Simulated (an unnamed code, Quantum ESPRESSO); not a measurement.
# Band offsets of the InAs/MgSe(110) superlattice, 5 + 5 layers, a = 5.968 Å, part 5 of 7

How do the band edges meet in the InAs/MgSe(110) superlattice, 5 + 5 layers, a = 5.968 Å?

Quantum ESPRESSO 7.5; plane-wave DFT, LDA, GBRV ultrasoft pseudopotentials; cross-check by the unnamed code with PAW datasets.

So far. Step 3 (Self-consistent run of bulk InAs): The run needed 8 iterations to bring the estimated error under 1e-07 Ry. Step 4 (Band structure of bulk InAs): By band count these two levels touch or overlap: there is no gap, and they are no band edges.

### Step 11. Self-consistent run of the superlattice

The superlattice gives the step of the mean potential between the two crystals; (110) layers are neutral, so no field builds up.

System of this step: InAs/MgSe(110) superlattice, 5 + 5 layers, a = 5.968 Å. The cell holds 20 atoms: 5 In, 5 As, 5 Mg and 5 Se. Cell: a = 5.968 Å, b = 4.220 Å, c = 21.100 Å, α = 90.0°, β = 90.0°, γ = 90.0°. Regions: InAs, 10 atoms (5 In and 5 As); MgSe, 10 atoms (5 Mg and 5 Se). The structure's axis is c.

Contents of ab.in:

```
&control
  prefix = 'ab'
  outdir = './out'
  pseudo_dir = './pseudo'
  calculation = 'scf'
  tprnfor = .true.
/
&system
  ibrav = 0
  nat = 20
  ntyp = 4
  ecutwfc = 40
  ecutrho = 200
  occupations = 'smearing'
  smearing = 'fd'
  degauss = 0.002
/
&electrons
  conv_thr = 1e-07
  mixing_beta = 0.5
  electron_maxstep = 120
/
ATOMIC_SPECIES
  In  114.8180  in_lda_v1.4.uspp.F.UPF
  As  74.9216  as_lda_v1.uspp.F.UPF
  Mg  24.3050  mg_lda_v1.4.uspp.F.UPF
  Se  78.9710  se_lda_v1.uspp.F.UPF
CELL_PARAMETERS angstrom
  5.96800000000000 0.00000000000000 0.00000000000000
  0.00000000000000 4.22001327010000 0.00000000000000
  0.00000000000000 0.00000000000000 21.10006635060000
ATOMIC_POSITIONS crystal
  In  0.000000000000 0.000000000000 0.000000000000
  As  0.250000000000 0.500000000000 0.000000000000
  In  0.500000000000 0.500000000000 0.100000000000
  As  0.750000000000 0.000000000000 0.100000000000
  In  0.000000000000 0.000000000000 0.200000000000
  As  0.250000000000 0.500000000000 0.200000000000
  In  0.500000000000 0.500000000000 0.300000000000
  As  0.750000000000 0.000000000000 0.300000000000
  In  0.000000000000 0.000000000000 0.400000000000
  As  0.250000000000 0.500000000000 0.400000000000
  Mg  0.500000000000 0.500000000000 0.500000000000
  Se  0.750000000000 0.000000000000 0.500000000000
  Mg  0.000000000000 0.000000000000 0.600000000000
  Se  0.250000000000 0.500000000000 0.600000000000
  Mg  0.500000000000 0.500000000000 0.700000000000
  Se  0.750000000000 0.000000000000 0.700000000000
  Mg  0.000000000000 0.000000000000 0.800000000000
  Se  0.250000000000 0.500000000000 0.800000000000
  Mg  0.500000000000 0.500000000000 0.900000000000
  Se  0.750000000000 0.000000000000 0.900000000000
K_POINTS automatic
  6 8 1 0 0 0
```

The run is started by

```bash
$ OMP_NUM_THREADS=1 mpirun -n 4 pw.x -nk 2 -in ab.in > ab.out
```

What it wrote:

```text
[banner, memory and clock lines left out]
Program PWSCF v.7.5 starts

          URL

     Message from routine setup:
     using ibrav=0 with symmetry is DISCOURAGED, use correct ibrav instead

     bravais-lattice index     =            0
     lattice parameter (alat)  =      11.2779  a.u.
     unit-cell volume          =    3586.1054 (a.u.)^3
     number of atoms/cell      =           20
     number of atomic types    =            4
     number of electrons       =       170.00
     number of Kohn-Sham states=          102
     kinetic-energy cutoff     =      40.0000  Ry
     charge density cutoff     =     200.0000  Ry
     scf convergence threshold =      1.0E-07
     mixing beta               =       0.5000
     number of iterations used =            8  plain     mixing
     Exchange-correlation= SLA  PZ   NOGX NOGC
                           (   1   1   0   0   0   0   0)

     celldm(1)=  11.277886  celldm(2)=   0.000000  celldm(3)=   0.000000
     celldm(4)=   0.000000  celldm(5)=   0.000000  celldm(6)=   0.000000

     crystal axes: (cart. coord. in units of alat)
               a(1) = (   1.000000   0.000000   0.000000 )
               a(2) = (   0.000000   0.707107   0.000000 )
               a(3) = (   0.000000   0.000000   3.535534 )

     reciprocal axes: (cart. coord. in units 2 pi/alat)
               b(1) = (  1.000000  0.000000  0.000000 )
               b(2) = (  0.000000  1.414214  0.000000 )
               b(3) = (  0.000000  0.000000  0.282843 )

     PseudoPot. # 1 for In read from file:
     ./pseudo/in_lda_v1.4.uspp.F.UPF
     Pseudo is Ultrasoft + core correction, Zval = 13.0
     Generated by new atomic code, or converted to UPF format
     Using radial grid of  889 points,  6 beta functions with:
                l(1) =   0
                l(2) =   0
                l(3) =   1
                l(4) =   1
                l(5) =   2
                l(6) =   2
     Q(r) pseudized with  6 coefficients,  rinner =    1.400   1.400   1.400
                                                       1.400   1.400

     PseudoPot. # 2 for As read from file:
     ./pseudo/as_lda_v1.uspp.F.UPF
     Pseudo is Ultrasoft + core correction, Zval =  5.0
     Generated by new atomic code, or converted to UPF format
     Using radial grid of  875 points,  6 beta functions with:
                l(1) =   0
                l(2) =   0
                l(3) =   1
                l(4) =   1
                l(5) =   2
                l(6) =   2
     Q(r) pseudized with  8 coefficients,  rinner =    1.300   1.300   1.300
                                                       1.300   1.300

     PseudoPot. # 3 for Mg read from file:
     ./pseudo/mg_lda_v1.4.uspp.F.UPF
     Pseudo is Ultrasoft, Zval = 10.0
     Generated by new atomic code, or converted to UPF format
     Using radial grid of  821 points,  7 beta functions with:
                l(1) =   0
                l(2) =   0
                l(3) =   0
                l(4) =   1
                l(5) =   1
                l(6) =   2
                l(7) =   2
     Q(r) pseudized with  8 coefficients,  rinner =    1.200   1.200   1.200
                                                       1.200   1.200

     PseudoPot. # 4 for Se read from file:
     ./pseudo/se_lda_v1.uspp.F.UPF
     Pseudo is Ultrasoft + core correction, Zval =  6.0
     Generated by new atomic code, or converted to UPF format
     Using radial grid of  877 points,  6 beta functions with:
                l(1) =   0
                l(2) =   0
                l(3) =   1
                l(4) =   1
                l(5) =   2
                l(6) =   2
     Q(r) pseudized with  8 coefficients,  rinner =    1.300   1.300   1.300
                                                       1.300   1.300

     atomic species   valence    mass     pseudopotential
     In               13.00   114.81800     In( 1.00)
     As                5.00    74.92160     As( 1.00)
     Mg               10.00    24.30500     Mg( 1.00)
     Se                6.00    78.97100     Se( 1.00)

      2 Sym. Ops. (no inversion) found

   Cartesian axes

     site n.     atom                  positions (alat units)
         1        In     tau(   1) = (   0.0000000   0.0000000   0.0000000  )
         2        As     tau(   2) = (   0.2500000   0.3535534   0.0000000  )
         3        In     tau(   3) = (   0.5000000   0.3535534   0.3535534  )
         4        As     tau(   4) = (   0.7500000   0.0000000   0.3535534  )
         5        In     tau(   5) = (   0.0000000   0.0000000   0.7071068  )
         6        As     tau(   6) = (   0.2500000   0.3535534   0.7071068  )
         7        In     tau(   7) = (   0.5000000   0.3535534   1.0606602  )
         8        As     tau(   8) = (   0.7500000   0.0000000   1.0606602  )
         9        In     tau(   9) = (   0.0000000   0.0000000   1.4142136  )
        10        As     tau(  10) = (   0.2500000   0.3535534   1.4142136  )
        11        Mg     tau(  11) = (   0.5000000   0.3535534   1.7677670  )
        12        Se     tau(  12) = (   0.7500000   0.0000000   1.7677670  )
        13        Mg     tau(  13) = (   0.0000000   0.0000000   2.1213203  )
        14        Se     tau(  14) = (   0.2500000   0.3535534   2.1213203  )
        15        Mg     tau(  15) = (   0.5000000   0.3535534   2.4748737  )
        16        Se     tau(  16) = (   0.7500000   0.0000000   2.4748737  )
        17        Mg     tau(  17) = (   0.0000000   0.0000000   2.8284271  )
        18        Se     tau(  18) = (   0.2500000   0.3535534   2.8284271  )
        19        Mg     tau(  19) = (   0.5000000   0.3535534   3.1819805  )
        20        Se     tau(  20) = (   0.7500000   0.0000000   3.1819805  )

     number of k points=    20  Fermi-Dirac smearing, width (Ry)=  0.0020
                       cart. coord. in units 2pi/alat
        k(    1) = (   0.0000000   0.0000000   0.0000000), wk =   0.0416667
        k(    2) = (   0.0000000   0.1767767   0.0000000), wk =   0.0833333
        k(    3) = (   0.0000000   0.3535534   0.0000000), wk =   0.0833333
        k(    4) = (   0.0000000   0.5303301   0.0000000), wk =   0.0833333
        k(    5) = (   0.0000000  -0.7071068   0.0000000), wk =   0.0416667
        k(    6) = (   0.1666667   0.0000000   0.0000000), wk =   0.0833333
        k(    7) = (   0.1666667   0.1767767   0.0000000), wk =   0.1666667
        k(    8) = (   0.1666667   0.3535534   0.0000000), wk =   0.1666667
        k(    9) = (   0.1666667   0.5303301   0.0000000), wk =   0.1666667
        k(   10) = (   0.1666667  -0.7071068   0.0000000), wk =   0.0833333
[...]
-8.6843  -8.6529  -8.6422  -8.6243  -8.6211  -7.3295  -7.2994  -7.2021
    -7.1748  -7.1099  -4.8906  -4.8326  -4.5612  -4.4736  -4.2932  -0.4750
    -0.3766  -0.2565  -0.2563  -0.2365   0.7784   0.8457   0.9651   1.0536
     1.1690   1.9492   2.1134   2.2024   2.4033   2.4580   2.5398   2.7620
     2.8043   2.8848   2.9001   2.9480   3.0798   3.1952   3.4570   3.5262
     3.7609   3.9110   3.9889   4.1507   4.5404   7.0501   7.5596   7.7798
     8.0808   8.1276   8.3547   8.4211   8.4277   8.4612   8.5133   9.2692
     9.5434   9.5624   9.8083   9.9105   9.9555  10.0838

          k =-0.5000 0.0000 0.0000 ( 15262 PWs)   bands (ev):

   -69.8756 -69.8753 -69.8378 -69.6259 -69.6256 -37.3118 -37.3115 -37.3092
   -37.3087 -37.3085 -37.3082 -37.2725 -37.2721 -37.2715 -37.0685 -37.0682
   -37.0654 -37.0651 -37.0505 -37.0502  -9.1121  -9.1114  -9.0122  -9.0049
    -8.9418  -8.8787  -8.8746  -8.8746  -8.8631  -8.8078  -8.8075  -8.7917
    -8.7862  -8.7842  -8.7778  -8.7726  -8.7478  -8.7334  -8.7249  -8.6981
    -8.6712  -8.6469  -8.6321  -8.6309  -8.6268  -7.5319  -7.4975  -7.4016
    -7.3630  -7.2984  -5.5825  -5.5443  -5.2138  -5.1767  -4.9644  -0.3369
    -0.0524   0.1792   0.6529   1.0891   1.1140   1.2532   1.5246   1.7539
     2.0114   3.1114   3.1472   3.1721   3.2141   3.2425   3.2864   3.3351
     3.3506   3.3663   3.4123   4.0806   4.1261   4.1650   4.1801   4.2104
     4.4130   4.4547   4.4657   4.4860   4.5795   6.7113   6.8988   7.3331
     7.5228   7.8870   7.9976   8.1449   8.2041   8.2487   8.4031   8.6240
     8.8485   9.3267   9.7633   9.8154   9.8658  10.1414

          k =-0.5000 0.1768 0.0000 ( 15304 PWs)   bands (ev):

   -69.8756 -69.8753 -69.8378 -69.6259 -69.6256 -37.3118 -37.3115 -37.3092
   -37.3087 -37.3086 -37.3083 -37.2726 -37.2721 -37.2715 -37.0686 -37.0683
   -37.0654 -37.0651 -37.0505 -37.0502  -9.1071  -9.1061  -9.0123  -9.0044
    -8.9475  -8.9061  -8.8989  -8.8591  -8.8466  -8.8058  -8.8044  -8.7884
    -8.7880  -8.7868  -8.7718  -8.7664  -8.7462  -8.7347  -8.7310  -8.6967
    -8.6742  -8.6441  -8.6349  -8.6314  -8.6290  -7.5033  -7.4695  -7.3735
    -7.3364  -7.2719  -5.4957  -5.4556  -5.1322  -5.0906  -4.8821  -0.2955
    -0.0118   0.2036   0.6947   1.0331   1.1204   1.1901   1.5134   1.5800
     1.7619   2.7248   2.7932   2.8870   2.9411   3.0108   3.1085   3.2593
     3.2726   3.3407   3.3764   3.5089   3.6318   3.7036   3.9178   4.1238
     4.2403   4.4299   4.5491   4.5560   4.5721   7.3982   7.4881   7.8061
     7.8451   8.0863   8.4285   8.5239   8.6052   8.6315   8.7320   9.0148
     9.1352   9.5593   9.7952   9.8184   9.8409   9.8891

          k =-0.5000 0.3536 0.0000 ( 15338 PWs)   bands (ev):

   -69.8756 -69.8753 -69.8378 -69.6259 -69.6256 -37.3117 -37.3114 -37.3091
   -37.3089 -37.3087 -37.3086 -37.2728 -37.2721 -37.2714 -37.0689 -37.0686
   -37.0653 -37.0650 -37.0505 -37.0502  -9.0952  -9.0935  -9.0133  -9.0049
    -8.9645  -8.9436  -8.9339  -8.8507  -8.8330  -8.7975  -8.7969  -8.7937
    -8.7926  -8.7754  -8.7606  -8.7546  -8.7441  -8.7411  -8.7330  -8.6926
    -8.6792  -8.6440  -8.6367  -8.6346  -8.6286  -7.4321  -7.3998  -7.3036
    -7.2705  -7.2059  -5.2657  -5.2198  -4.9159  -4.8607  -4.6628  -0.2413
     0.0126   0.1540   0.5014   0.5747   1.1066   1.1403   1.2244   1.2765
     1.3347   2.2103   2.2390   2.3365   2.4525   2.5334   2.5645   2.7762
     2.8186   3.2676   3.2687   3.3132   3.3536   3.5202   3.5633   3.9726
     4.2058   4.2681   4.3320   4.5479   4.5489   7.5373   7.8488   8.0083
     8.1981   8.2718   8.7412   8.8952   9.0142   9.0548   9.1166   9.5757
     9.6273   9.7442   9.8007   9.9275   9.9740  10.0549

          k =-0.5000 0.5303 0.0000 ( 15316 PWs)   bands (ev):

   -69.8756 -69.8753 -69.8378 -69.6259 -69.6256 -37.3117 -37.3114 -37.3092
   -37.3091 -37.3088 -37.3086 -37.2731 -37.2721 -37.2714 -37.0691 -37.0688
   -37.0653 -37.0650 -37.0504 -37.0501  -9.0840  -9.0808  -9.0133  -9.0081
    -8.9827  -8.9786  -8.9658  -8.8472  -8.8290  -8.7997  -8.7990  -8.7894
    -8.7841  -8.7612  -8.7545  -8.7475  -8.7466  -8.7442  -8.7215  -8.6859
    -8.6805  -8.6528  -8.6394  -8.6277  -8.6247  -7.3577  -7.3271  -7.2306
    -7.2020  -7.1373  -4.9952  -4.9412  -4.6623  -4.5868  -4.4028  -0.3455
    -0.2291  -0.1196  -0.1053  -0.0873   0.8392   0.9103   1.0313   1.1401
     1.2798   1.8119   1.8907   2.0688   2.1922   2.4187   2.5369   2.7607
     2.8134   2.9589   3.0526   3.0682   3.1933   3.4742   3.6307   3.6356
     3.8602   4.1637   4.3175   4.3951   4.5337   6.9532   7.4107   7.9127
     8.4536   8.4626   8.6265   8.8760   9.0075   9.1829   9.2301   9.7014
     9.7275   9.8040   9.8169   9.9598  10.0916  10.1714

          k =-0.5000-0.7071 0.0000 ( 15396 PWs)   bands (ev):

   -69.8756 -69.8753 -69.8378 -69.6259 -69.6256 -37.3117 -37.3114 -37.3093
   -37.3091 -37.3089 -37.3086 -37.2732 -37.2721 -37.2714 -37.0692 -37.0689
   -37.0653 -37.0650 -37.0504 -37.0501  -9.0798  -9.0755  -9.0108  -9.0077
    -8.9987  -8.9867  -8.9824  -8.8463  -8.8290  -8.8023  -8.8017  -8.7865
    -8.7782  -8.7535  -8.7527  -8.7495  -8.7484  -8.7420  -8.7162  -8.6822
    -8.6801  -8.6563  -8.6414  -8.6235  -8.6225  -7.3259  -7.2960  -7.1994
    -7.1727  -7.1080  -4.8660  -4.8074  -4.5416  -4.4544  -4.2778  -0.4968
    -0.4346  -0.3782  -0.3623  -0.2929   0.6750   0.7681   0.9180   1.1097
     1.2448   1.7812   2.0126   2.0552   2.3828   2.3890   2.5834   2.6785
     2.7621   2.8145   2.8900   2.9326   3.2672   3.3182   3.5444   3.5457
     3.8221   3.9817   4.2804   4.4175   4.5559   6.6539   7.2083   7.9022
     8.4443   8.5519   8.6286   8.9311   9.0184   9.3594   9.4548   9.5091
     9.6660   9.6815   9.7002   9.7771   9.9535  10.0685

     the Fermi energy is     5.6306 ev

!    total energy              =   -1706.84259928 Ry
     estimated scf accuracy    <       0.00000002 Ry
     smearing contrib. (-TS)   =      -0.00001383 Ry
     internal energy E=F+TS    =   -1706.84258545 Ry

     The total energy is F=E-TS. E is the sum of the following terms:
     one-electron contribution =    -898.51689975 Ry
     hartree contribution      =     509.60033913 Ry
     xc contribution           =    -570.82896537 Ry
     ewald contribution        =    -747.09705946 Ry

     convergence has been achieved in  29 iterations

     Forces acting on atoms (cartesian axes, Ry/au):

     atom    1 type  1   force =     0.01454274    0.00000000    0.01619245
     atom    2 type  2   force =     0.00328046    0.00000000   -0.01891699
     atom    3 type  1   force =    -0.00552973    0.00000000    0.00035084
     atom    4 type  2   force =    -0.00566951    0.00000000   -0.00347887
     atom    5 type  1   force =     0.00478293    0.00000000   -0.00001704
     atom    6 type  2   force =     0.00051690    0.00000000    0.00000083
     atom    7 type  1   force =    -0.00559435    0.00000000   -0.00034062
     atom    8 type  2   force =    -0.00566829    0.00000000    0.00347874
     atom    9 type  1   force =     0.01457061    0.00000000   -0.01610872
     atom   10 type  2   force =     0.00327812    0.00000000    0.01891155
     atom   11 type  3   force =    -0.00516002    0.00000000   -0.00243508
     atom   12 type  4   force =    -0.00744768    0.00000000    0.01901088
     atom   13 type  3   force =     0.00390956    0.00000000    0.00130567
     atom   14 type  4   force =     0.00066918    0.00000000    0.00277023
     atom   15 type  3   force =    -0.00206498    0.00000000   -0.00004709
     atom   16 type  4   force =    -0.00044080    0.00000000    0.00000628
     atom   17 type  3   force =     0.00393687    0.00000000   -0.00135476
     atom   18 type  4   force =     0.00067326    0.00000000   -0.00275993
     atom   19 type  3   force =    -0.00513220    0.00000000    0.00244985
     atom   20 type  4   force =    -0.00745307    0.00000000   -0.01901823

     Total force =     0.053011     Total SCF correction =     0.000506

     XML data file, charge density, pseudopotentials, collected wavefunctions

```

This step gave:

```
free energy             : -23222.7766 eV
energy at zero smearing : -23222.7765 eV
Fermi energy            : 5.631 eV
```

The run needed 29 iterations to bring the estimated error under 1e-07 Ry; the largest force on any atom, held or free, is 0.56 eV/Å.

### Step 12. Electrostatic potential of the superlattice

Contents of ab.pot.in:

```
&inputpp
  prefix = 'ab'
  outdir = './out'
  filplot = 'ab.pot.dat'
  plot_num = 11
/
```

The run is started by

```bash
$ OMP_NUM_THREADS=1 mpirun -n 4 pp.x -in ab.pot.in > ab.pot.out
```

What it wrote:

```text
[banner, memory and clock lines left out]
Program POST-PROC v.7.5 starts

          URL

     ./out/ab.save/

     IMPORTANT: XC functional enforced from input :
     Exchange-correlation= PZ
                           (   1   1   0   0   0   0   0)
     Any further DFT definition will be discarded
     Please, verify this is what you really want

     Calling punch_plot, plot_num =  11
     Writing data to file  ab.pot.dat
     Message from routine chdens:
     namelist plot not found or invalid, exiting
```

Electrostatic potential energy in the ca plane at fractional y = 0.000, with atoms of In and As and Se and Mg within 0.2 Å of it. With pseudopotentials it is smooth inside the atoms' cores, unlike the true potential.

Ten even steps from '0' (-75 eV) to '9' (21 eV), each cell a mean:
```
02477777753002577777752013677777763036777777
34677776765334676776764335776567776567776567
66777998677667767997776667762015777777751026
77768999677777769998677777740003777777730004
88768999678888769998678888751004788888740015
88876786778888776886788888774346788888764357
88877777788888877777788888877777888888877777
88888878888888888778888888888788888888888888
88888888888888888888888888888888888888888888
88888888888888888888888888888888888888888888
88888888888888888888888888888888888888888888
78888888888888888888888788888888888888888888
77788888877777788888877777788888877777888888
45778888776445778888775456778888776667788888
12577888763113678888753124678887764246778887
01477888752002577887741002578887751015778887
```
Columns run along c (16.0 Å, from fractional 0.00 to 0.76 of the cell; values clipped at the 3rd and 97th percentile), rows up along a (6.0 Å). Atoms in or near the plane, at fractional coordinates: In at (0.00, 0.00), As at (0.10, 0.75), In at (0.20, 0.00), As at (0.30, 0.75), In at (0.40, 0.00), Se at (0.50, 0.75), Mg at (0.60, 0.00), Se at (0.70, 0.75).

### Step 13. Planar and running averages of the superlattice

Contents of ab.avg.in:

```
1
ab.pot.dat
1.0
200
3
7.9746693228
```

The run is started by

```bash
$ OMP_NUM_THREADS=1 average.x < ab.avg.in > ab.avg.out
```

What it wrote:

```text
[banner, memory and clock lines left out]
Program AVERAGE v.7.5 starts

          URL

     Reading header from file  ab.pot.dat
     Reading data from file  ab.pot.dat
     Output written to file avg.dat

[...]
```

This step gave:

| Property | Result |
| --- | --- |
| average.x's running mean in the InAs layers, on the run's own zero | 6.818 eV |
| slope of the running mean in the InAs layers | 3.31e-4 eV/Å |
| mean potential by an exact Fourier window in the InAs layers, on the run's own zero | 6.818 eV |
| average.x's running mean in the MgSe layers, on the run's own zero | 2.255 eV |
| slope of the running mean in the MgSe layers | 3.84e-6 eV/Å |
| mean potential by an exact Fourier window in the MgSe layers, on the run's own zero | 2.255 eV |

Electrostatic potential energy of an electron; zero at the Fermi level; window 4.2200 Å. The potential energy, running mean by z:

```
z (Å)  potential energy, running mean (eV)
    0                               0.0707
    1                                 1.22
    2                                 1.20
    3                                 1.19
    4                                 1.18
    5                                 1.18
    6                                 1.19
    7                                 1.20
    8                                 1.22
    9                                -1.15
   10                                -1.01
   11                                -3.40
   12                                -3.38
   13                                -3.38
   14                                -3.37
   15                                -3.37
   16                                -3.38
   17                                -3.38
   18                                -3.39
   19                                -2.20
   20                                -1.07
```

[end of part 5 of 7]

[Logs are printed without paths, hosts, clocks, repeated set-up lines and the standing remarks that a program may print on its own settings, such as how far it seeks lower states.]

[Hosts, paths, dates, database ids (printed as entryN), source tags and the programs' standing remarks are cut or masked in the printed files.]

[Maps of the electrostatic potential energy from the unnamed code leave out the sawtooth potential of an applied field or a dipole correction, so their vacuum need not be flat; planar profiles and work functions include it.]
